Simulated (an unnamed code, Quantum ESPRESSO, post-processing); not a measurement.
# Li(110), 5 layers: capacitance across a vacuum gap, part 3 of 5

How does the Fermi level of Li(110), 5 layers move as charge is added against a counter-electrode?

Quantum ESPRESSO 7.5; plane-wave DFT, PBE, GBRV ultrasoft pseudopotentials; geometry by the unnamed code with PAW datasets.

So far. Step 3 (SCF with pw.x: charge -0.0258 e): Gauss's law asks for a slope of 180.95 q/A = -0.542 eV/Å in the gap; the run gives -0.526. Step 4 (SCF with pw.x: charge -0.0129 e): The electrode's potential over the Fermi level goes from 1.691 to 2.408 eV, the far face's from 3.302 to 3.282 eV.

## 5. Ground state

File q2.in:

```
&control
  prefix = 'q2'
  outdir = './out'
  pseudo_dir = './pseudo'
  calculation = 'scf'
  tprnfor = .true.
/
&system
  ibrav = 0
  nat = 5
  ntyp = 1
  ecutwfc = 40
  ecutrho = 200
  occupations = 'smearing'
  smearing = 'mv'
  degauss = 0.02
  assume_isolated = 'esm'
  esm_bc = 'bc3'
  tot_charge = 0.0
/
&electrons
  conv_thr = 1e-08
  mixing_beta = 0.4
  electron_maxstep = 120
  mixing_mode = 'local-TF'
  startingpot = 'file'
/
ATOMIC_SPECIES
  Li  6.9400  li_pbe_v1.4.uspp.F.UPF
CELL_PARAMETERS angstrom
  2.46780266630000 -1.74500000000000 0.00000000000000
  2.46780266630000 1.74500000000000 0.00000000000000
  0.00000000000000 0.00000000000000 24.87121066540000
ATOMIC_POSITIONS crystal
  Li  0.000000000000 0.000000000000 -0.093423532982
  Li  0.500000000000 0.500000000000 0.005799729518
  Li  0.000000000000 0.000000000000 0.105022992118
  Li  0.500000000000 0.500000000000 0.201368509784
  Li  0.000000000000 0.000000000000 0.294459182885
K_POINTS automatic
  8 8 1 0 0 0
```

Run with:

```
cp -r out/q1.save out/q2.save
OMP_NUM_THREADS=1 mpirun -n 2 pw.x -nk 2 -in q2.in > q2.out
```

What it wrote:

```text
[banner, memory and clock lines left out]
Program PWSCF v.7.5 starts
[...]
Message from routine setup:
[...]
number of electrons       =        15.00
     number of Kohn-Sham states=           12
     kinetic-energy cutoff     =      40.0000  Ry
     charge density cutoff     =     200.0000  Ry
[...]
number of k points=    21  Marzari-Vanderbilt smearing, width (Ry)=  0.0200
[...]
Dense  grid:    68917 G-vectors     FFT dimensions: (  25,  25, 216)
[...]
The initial density is read from file :
[...]
negative rho (up, down):  3.569E-06 0.000E+00
     Starting wfcs are   25 randomized atomic wfcs
[...]
negative rho (up, down):  3.336E-04 0.000E+00
[...]
estimated scf accuracy    <       0.84841588 Ry
[...]
negative rho (up, down):  2.069E-04 0.000E+00
[...]
estimated scf accuracy    <       0.11715839 Ry
[...]
negative rho (up, down):  1.356E-08 0.000E+00
[...]
estimated scf accuracy    <       0.02074474 Ry
[...]
estimated scf accuracy    <       0.00396654 Ry
[...]
estimated scf accuracy    <       0.00148280 Ry
[...]
estimated scf accuracy    <       0.00062391 Ry
[...]
estimated scf accuracy    <       0.00018627 Ry
[...]
estimated scf accuracy    <       0.00064773 Ry
[...]
estimated scf accuracy    <       0.00049793 Ry
[...]
estimated scf accuracy    <       0.00016676 Ry
[...]
negative rho (up, down):  7.287E-07 0.000E+00
[...]
estimated scf accuracy    <       0.00001166 Ry
[...]
negative rho (up, down):  2.591E-06 0.000E+00
[...]
estimated scf accuracy    <       0.00000197 Ry
[...]
negative rho (up, down):  7.257E-07 0.000E+00
[...]
estimated scf accuracy    <       0.00000398 Ry
[...]
negative rho (up, down):  9.262E-06 0.000E+00
[...]
estimated scf accuracy    <       0.00000116 Ry
[...]
negative rho (up, down):  6.768E-06 0.000E+00
[...]
estimated scf accuracy    <       0.00000034 Ry
[...]
negative rho (up, down):  4.850E-06 0.000E+00
[...]
estimated scf accuracy    <       0.00000040 Ry
[...]
negative rho (up, down):  7.061E-06 0.000E+00
[...]
estimated scf accuracy    <       0.00000010 Ry
[...]
negative rho (up, down):  5.990E-06 0.000E+00
[...]
estimated scf accuracy    <       0.00000022 Ry
[...]
negative rho (up, down):  4.138E-06 0.000E+00
[...]
estimated scf accuracy    <       0.00000008 Ry
[...]
negative rho (up, down):  4.840E-06 0.000E+00
[...]
the Fermi energy is    -3.1802 ev
!    total energy              =     -72.32186225 Ry
     estimated scf accuracy    <          8.3E-09 Ry
     smearing contrib. (-TS)   =      -0.00053532 Ry
     internal energy E=F+TS    =     -72.32132693 Ry
[...]
one-electron contribution =   -2792.57363159 Ry
     hartree contribution      =    1387.92362598 Ry
     xc contribution           =     -16.81881867 Ry
     ewald contribution        =    1349.14749735 Ry
     convergence has been achieved in  20 iterations
[...]
Total force =     0.004510     Total SCF correction =     0.000154
[...]
```

Read from the output:

| Property | Result |
| --- | --- |
| Fermi energy | -3.180 eV |
| vacuum line at the lower end of the cell, over the Fermi level | 3.267 eV |
| slope of the potential above | 0.004734 eV/Å |
| vacuum line at the upper end of the cell, over the Fermi level | 3.182 eV |

The run needed 20 iterations to bring the estimated error under 1e-08 Ry.

The electrode's potential over the Fermi level goes from 2.408 to 3.182 eV, the far face's from 3.282 to 3.267 eV.

## 6. SCF with pw.x: charge 0.0129 e

q3.in, as its differences from the input of step 5:

```diff
@@ -1,3 +1,3 @@
 &control
-  prefix = 'q2'
+  prefix = 'q3'
   outdir = './out'
@@ -18,3 +18,3 @@
   esm_bc = 'bc3'
-  tot_charge = 0.0
+  tot_charge = 0.0129
 /
```

Run with:

```
cp -r out/q2.save out/q3.save
OMP_NUM_THREADS=1 mpirun -n 2 pw.x -nk 2 -in q3.in > q3.out
```

What it wrote:

```text
[banner, memory and clock lines left out]
Program PWSCF v.7.5 starts
[...]
Message from routine setup:
[...]
number of electrons       =        14.99
     number of Kohn-Sham states=           11
     kinetic-energy cutoff     =      40.0000  Ry
     charge density cutoff     =     200.0000  Ry
[...]
number of k points=    21  Marzari-Vanderbilt smearing, width (Ry)=  0.0200
[...]
Dense  grid:    68917 G-vectors     FFT dimensions: (  25,  25, 216)
[...]
The initial density is read from file :
[...]
negative rho (up, down):  4.836E-06 0.000E+00
     Starting wfcs are   25 randomized atomic wfcs
[...]
negative rho (up, down):  3.990E-04 0.000E+00
[...]
estimated scf accuracy    <       0.82120133 Ry
[...]
negative rho (up, down):  2.745E-04 0.000E+00
[...]
estimated scf accuracy    <       0.11524624 Ry
[...]
negative rho (up, down):  1.023E-07 0.000E+00
[...]
estimated scf accuracy    <       0.01685804 Ry
[...]
estimated scf accuracy    <       0.00394982 Ry
[...]
estimated scf accuracy    <       0.00107862 Ry
[...]
estimated scf accuracy    <       0.00029020 Ry
[...]
estimated scf accuracy    <       0.00015510 Ry
[...]
estimated scf accuracy    <       0.00018872 Ry
[...]
estimated scf accuracy    <       0.00052134 Ry
[...]
estimated scf accuracy    <       0.00026845 Ry
[...]
estimated scf accuracy    <       0.00010217 Ry
[...]
estimated scf accuracy    <       0.00002539 Ry
[...]
estimated scf accuracy    <       0.00000619 Ry
[...]
negative rho (up, down):  5.640E-07 0.000E+00
[...]
estimated scf accuracy    <       0.00000581 Ry
[...]
negative rho (up, down):  4.710E-06 0.000E+00
[...]
estimated scf accuracy    <       0.00000158 Ry
[...]
negative rho (up, down):  3.862E-06 0.000E+00
[...]
estimated scf accuracy    <       0.00000298 Ry
[...]
negative rho (up, down):  9.753E-06 0.000E+00
[...]
estimated scf accuracy    <       0.00000212 Ry
[...]
negative rho (up, down):  1.565E-06 0.000E+00
[...]
estimated scf accuracy    <       0.00000337 Ry
[...]
negative rho (up, down):  7.356E-06 0.000E+00
[...]
estimated scf accuracy    <       0.00000060 Ry
[...]
negative rho (up, down):  7.829E-06 0.000E+00
[...]
estimated scf accuracy    <       0.00000041 Ry
[...]
negative rho (up, down):  7.690E-06 0.000E+00
[...]
estimated scf accuracy    <       0.00000010 Ry
[...]
negative rho (up, down):  9.061E-06 0.000E+00
[...]
estimated scf accuracy    <       0.00000001 Ry
[...]
negative rho (up, down):  6.016E-06 0.000E+00
[...]
estimated scf accuracy    <       0.00000020 Ry
[...]
negative rho (up, down):  6.191E-06 0.000E+00
[...]
the Fermi energy is    -4.0027 ev
!    total energy              =     -72.31813425 Ry
     estimated scf accuracy    <          2.7E-09 Ry
     smearing contrib. (-TS)   =      -0.00049304 Ry
     internal energy E=F+TS    =     -72.31764121 Ry
[...]
one-electron contribution =   -2791.66149537 Ry
     hartree contribution      =    1387.01197747 Ry
     xc contribution           =     -16.81562065 Ry
     ewald contribution        =    1349.14749735 Ry
     convergence has been achieved in  24 iterations
[...]
Total force =     0.004539     Total SCF correction =     0.000090
[...]
```

Numbers from this step:

```
Fermi energy                                                   : -4.003 eV
vacuum line at the lower end of the cell, over the Fermi level : 3.250 eV
slope of the potential above                                   : 0.2725 eV/Å
vacuum line at the upper end of the cell, over the Fermi level : 4.003 eV
```

The electrode's potential over the Fermi level goes from 3.182 to 4.003 eV, the far face's from 3.267 to 3.250 eV.

## 7. SCF with pw.x: charge 0.0258 e

q4.in, as its differences from the input of step 6:

```diff
@@ -1,3 +1,3 @@
 &control
-  prefix = 'q3'
+  prefix = 'q4'
   outdir = './out'
@@ -18,3 +18,3 @@
   esm_bc = 'bc3'
-  tot_charge = 0.0129
+  tot_charge = 0.0258
 /
```

Run with:

```
cp -r out/q3.save out/q4.save
OMP_NUM_THREADS=1 mpirun -n 2 pw.x -nk 2 -in q4.in > q4.out
```

What it wrote:

```text
[banner, memory and clock lines left out]
Program PWSCF v.7.5 starts
[...]
Message from routine setup:
[...]
number of electrons       =        14.97
     number of Kohn-Sham states=           11
     kinetic-energy cutoff     =      40.0000  Ry
     charge density cutoff     =     200.0000  Ry
[...]
number of k points=    21  Marzari-Vanderbilt smearing, width (Ry)=  0.0200
[...]
Dense  grid:    68917 G-vectors     FFT dimensions: (  25,  25, 216)
[...]
The initial density is read from file :
[...]
negative rho (up, down):  6.185E-06 0.000E+00
     Starting wfcs are   25 randomized atomic wfcs
[...]
negative rho (up, down):  4.259E-04 0.000E+00
[...]
estimated scf accuracy    <       0.80527717 Ry
[...]
negative rho (up, down):  3.490E-04 0.000E+00
[...]
estimated scf accuracy    <       0.11466778 Ry
[...]
negative rho (up, down):  1.526E-05 0.000E+00
[...]
estimated scf accuracy    <       0.01403320 Ry
[...]
estimated scf accuracy    <       0.00378952 Ry
[...]
estimated scf accuracy    <       0.00105057 Ry
[...]
estimated scf accuracy    <       0.00016820 Ry
[...]
estimated scf accuracy    <       0.00010966 Ry
[...]
estimated scf accuracy    <       0.00017886 Ry
[...]
estimated scf accuracy    <       0.00047880 Ry
[...]
estimated scf accuracy    <       0.00020312 Ry
[...]
estimated scf accuracy    <       0.00007067 Ry
[...]
estimated scf accuracy    <       0.00001136 Ry
[...]
estimated scf accuracy    <       0.00001071 Ry
[...]
estimated scf accuracy    <       0.00000435 Ry
[...]
negative rho (up, down):  4.300E-07 0.000E+00
[...]
estimated scf accuracy    <       0.00000930 Ry
[...]
negative rho (up, down):  9.692E-06 0.000E+00
[...]
estimated scf accuracy    <       0.00000183 Ry
[...]
negative rho (up, down):  2.219E-05 0.000E+00
[...]
estimated scf accuracy    <       0.00001597 Ry
[...]
negative rho (up, down):  3.153E-05 0.000E+00
[...]
estimated scf accuracy    <       0.00000767 Ry
[...]
negative rho (up, down):  9.732E-06 0.000E+00
[...]
estimated scf accuracy    <       0.00000643 Ry
[...]
negative rho (up, down):  4.495E-06 0.000E+00
[...]
estimated scf accuracy    <       0.00000142 Ry
[...]
negative rho (up, down):  8.500E-06 0.000E+00
[...]
estimated scf accuracy    <       0.00000012 Ry
[...]
negative rho (up, down):  6.083E-06 0.000E+00
[...]
estimated scf accuracy    <       0.00000039 Ry
[...]
negative rho (up, down):  5.297E-06 0.000E+00
[...]
estimated scf accuracy    <       0.00000004 Ry
[...]
negative rho (up, down):  4.740E-06 0.000E+00
[...]
estimated scf accuracy    <       0.00000004 Ry
[...]
negative rho (up, down):  7.966E-06 0.000E+00
[...]
estimated scf accuracy    <       0.00000003 Ry
[...]
negative rho (up, down):  6.431E-06 0.000E+00
[...]
estimated scf accuracy    <       0.00000005 Ry
[...]
negative rho (up, down):  7.421E-06 0.000E+00
[...]
the Fermi energy is    -4.8666 ev
!    total energy              =     -72.31374321 Ry
     estimated scf accuracy    <          4.0E-09 Ry
     smearing contrib. (-TS)   =      -0.00043883 Ry
     internal energy E=F+TS    =     -72.31330437 Ry
[...]
one-electron contribution =   -2790.70715910 Ry
     hartree contribution      =    1386.05860813 Ry
     xc contribution           =     -16.81225076 Ry
     ewald contribution        =    1349.14749735 Ry
     convergence has been achieved in  27 iterations
[...]
Total force =     0.004616     Total SCF correction =     0.000111
[...]
```

This step gave:

| Quantity | Value |
| --- | --- |
| Fermi energy | -4.867 eV |
| vacuum line at the lower end of the cell, over the Fermi level | 3.240 eV |
| slope of the potential above | 0.5410 eV/Å |
| vacuum line at the upper end of the cell, over the Fermi level | 4.865 eV |

The electrode's potential over the Fermi level goes from 4.003 to 4.865 eV, the far face's from 3.250 to 3.240 eV.

## 8. Ground state: charge 0.0517 e

q5.in, as its differences from the input of step 7:

```diff
@@ -1,3 +1,3 @@
 &control
-  prefix = 'q4'
+  prefix = 'q5'
   outdir = './out'
@@ -18,3 +18,3 @@
   esm_bc = 'bc3'
-  tot_charge = 0.0258
+  tot_charge = 0.0517
 /
```

Run with:

```
cp -r out/q4.save out/q5.save
OMP_NUM_THREADS=1 mpirun -n 2 pw.x -nk 2 -in q5.in > q5.out
```

What it wrote:

```text
[banner, memory and clock lines left out]
Program PWSCF v.7.5 starts
[...]
Message from routine setup:
[...]
number of electrons       =        14.95
     number of Kohn-Sham states=           11
     kinetic-energy cutoff     =      40.0000  Ry
     charge density cutoff     =     200.0000  Ry
[...]
number of k points=    21  Marzari-Vanderbilt smearing, width (Ry)=  0.0200
[...]
Dense  grid:    68917 G-vectors     FFT dimensions: (  25,  25, 216)
[...]
The initial density is read from file :
[...]
negative rho (up, down):  7.409E-06 0.000E+00
     Starting wfcs are   25 randomized atomic wfcs
[...]
negative rho (up, down):  1.757E-03 0.000E+00
[...]
estimated scf accuracy    <       2.79737299 Ry
[...]
negative rho (up, down):  1.986E-03 0.000E+00
[...]
estimated scf accuracy    <       0.49098732 Ry
[...]
negative rho (up, down):  2.871E-04 0.000E+00
[...]
estimated scf accuracy    <       0.04579785 Ry
[...]
negative rho (up, down):  3.452E-08 0.000E+00
[...]
estimated scf accuracy    <       0.01691928 Ry
[...]
estimated scf accuracy    <       0.00780016 Ry
[...]
estimated scf accuracy    <       0.00125000 Ry
[...]
estimated scf accuracy    <       0.00104404 Ry
[...]
estimated scf accuracy    <       0.00071609 Ry
[...]
estimated scf accuracy    <       0.00106579 Ry
[...]
estimated scf accuracy    <       0.00211396 Ry
[...]
estimated scf accuracy    <       0.00056709 Ry
[...]
negative rho (up, down):  2.836E-05 0.000E+00
[...]
estimated scf accuracy    <       0.00014802 Ry
[...]
negative rho (up, down):  3.889E-05 0.000E+00
[...]
estimated scf accuracy    <       0.00004498 Ry
[...]
negative rho (up, down):  5.509E-07 0.000E+00
[...]
estimated scf accuracy    <       0.00005405 Ry
[...]
negative rho (up, down):  3.686E-06 0.000E+00
[...]
estimated scf accuracy    <       0.00002070 Ry
[...]
negative rho (up, down):  3.779E-06 0.000E+00
[...]
estimated scf accuracy    <       0.00000957 Ry
[...]
negative rho (up, down):  1.953E-06 0.000E+00
[...]
estimated scf accuracy    <       0.00000848 Ry
[...]
negative rho (up, down):  9.458E-06 0.000E+00
[...]
estimated scf accuracy    <       0.00000451 Ry
[...]
negative rho (up, down):  4.663E-05 0.000E+00
[...]
estimated scf accuracy    <       0.00000286 Ry
[...]
negative rho (up, down):  2.219E-05 0.000E+00
[...]
estimated scf accuracy    <       0.00000282 Ry
[...]
negative rho (up, down):  8.928E-06 0.000E+00
[...]
estimated scf accuracy    <       0.00001285 Ry
[...]
negative rho (up, down):  3.452E-06 0.000E+00
[...]
estimated scf accuracy    <       0.00000437 Ry
[...]
negative rho (up, down):  5.181E-06 0.000E+00
[...]
estimated scf accuracy    <       0.00000018 Ry
[...]
negative rho (up, down):  6.902E-06 0.000E+00
[...]
estimated scf accuracy    <       0.00000007 Ry
[...]
negative rho (up, down):  6.745E-06 0.000E+00
[...]
estimated scf accuracy    <       0.00000007 Ry
[...]
negative rho (up, down):  1.090E-05 0.000E+00
[...]
estimated scf accuracy    <       0.00000001 Ry
[...]
negative rho (up, down):  9.849E-06 0.000E+00
[...]
estimated scf accuracy    <       0.00000002 Ry
[...]
negative rho (up, down):  9.972E-06 0.000E+00
[...]
estimated scf accuracy    <       0.00000002 Ry
[...]
negative rho (up, down):  9.919E-06 0.000E+00
[...]
the Fermi energy is    -6.7029 ev
!    total energy              =     -72.30257448 Ry
     estimated scf accuracy    <          6.8E-10 Ry
     smearing contrib. (-TS)   =      -0.00031068 Ry
     internal energy E=F+TS    =     -72.30226380 Ry
[...]
one-electron contribution =   -2788.67808224 Ry
     hartree contribution      =    1384.03330237 Ry
     xc contribution           =     -16.80498128 Ry
     ewald contribution        =    1349.14749735 Ry
     convergence has been achieved in  29 iterations
[...]
Total force =     0.004836     Total SCF correction =     0.000033
[...]
```

Read from the output:

* Fermi energy: -6.703 eV
* vacuum line at the lower end of the cell, over the Fermi level: 3.219 eV
* slope of the potential above: 1.081 eV/Å
* vacuum line at the upper end of the cell, over the Fermi level: 6.700 eV

The electrode's potential over the Fermi level goes from 4.865 to 6.700 eV, the far face's from 3.240 to 3.219 eV.

Gauss's law asks for a slope of 180.95 q/A = 1.086 eV/Å in the gap; the run gives 1.081.

Each curve counts from the Fermi level of its own run.

The potential energy (potential at -0.0258 e) oscillates, so the rows of the table below give means over windows of 2.47 Å about each position, cut where the curve ends. Its maxima inside the range that stand out by 2 % of the span (Å: eV): -1.1: 1.84, 1.4: 1.89, 3.8: 1.75, 6.2: 1.53, 9.7: 2.86. Its minima: -2.4: -2.73, 0.1: -2.45, 2.6: -2.34, 5.1: -2.32, 7.4: -2.65.

The runs together. The potential energy by z; means over each step:

```
 z (Å)  potential at -0.0258 e (eV)  potential at -0.0129 e (eV)  potential at 0 e (eV)  potential at 0.0129 e (eV)  potential at 0.0258 e (eV)  potential at 0.0517 e (eV)
-11.21                         3.30                         3.28                   3.27                        3.25                        3.24                        3.22
 -8.73                         3.29                         3.27                   3.26                        3.25                        3.24                        3.22
 -6.26                         3.26                         3.25                   3.24                        3.23                        3.22                        3.20
 -3.79                         1.58                         1.58                   1.58                        1.57                        1.57                        1.56
 -1.32                       -0.251                       -0.249                 -0.247                      -0.251                      -0.251                      -0.255
  1.15                       -0.146                       -0.143                 -0.140                      -0.142                      -0.141                      -0.141
  3.62                       -0.245                       -0.242                 -0.240                      -0.239                      -0.237                      -0.232
  6.09                       -0.491                       -0.491                 -0.491                      -0.491                      -0.489                      -0.486
  8.56                         1.03                         1.01                   1.01                        1.01                        1.02                        1.08
 11.03                         2.39                         2.75                   3.15                        3.60                        4.09                        5.16
```

## 9. Potential against charge, and the capacitance

Read from the output:

| Item | Value |
| --- | --- |
| mean capacitance (straight-line fit) | 2.866 μF/cm² |
| effective gap ε₀/C | 3.089 Å |

Table of electrode's potential less the Fermi level by charge of the slab:

```
charge of the slab (1e13 e/cm²)  electrode's potential less the Fermi level (eV)
                          -3.00                                             1.69
                          -1.50                                             2.41
                           0.00                                             3.18
                           1.50                                             4.00
                           3.00                                             4.87
                           6.00                                             6.70
```

Table of differential capacitance by charge of the slab:

```
charge of the slab (1e13 e/cm²)  differential capacitance (μF/cm²)
                          -2.25                               3.35
                          -0.75                               3.10
                           0.75                               2.92
                           2.25                               2.78
                           4.50                               2.63
```

(Continued in part 4 of 5.)

[Logs are printed without paths, hosts, clocks, repeated set-up lines and the standing remarks that a program may print on its own settings, such as how far it seeks lower states.]

[Hosts, paths, dates, database ids (printed as entryN), source tags and the programs' standing remarks are cut or masked in the printed files.]

[Maps of the electrostatic potential energy from the unnamed code leave out the sawtooth potential of an applied field or a dipole correction, so their vacuum need not be flat; planar profiles and work functions include it.]
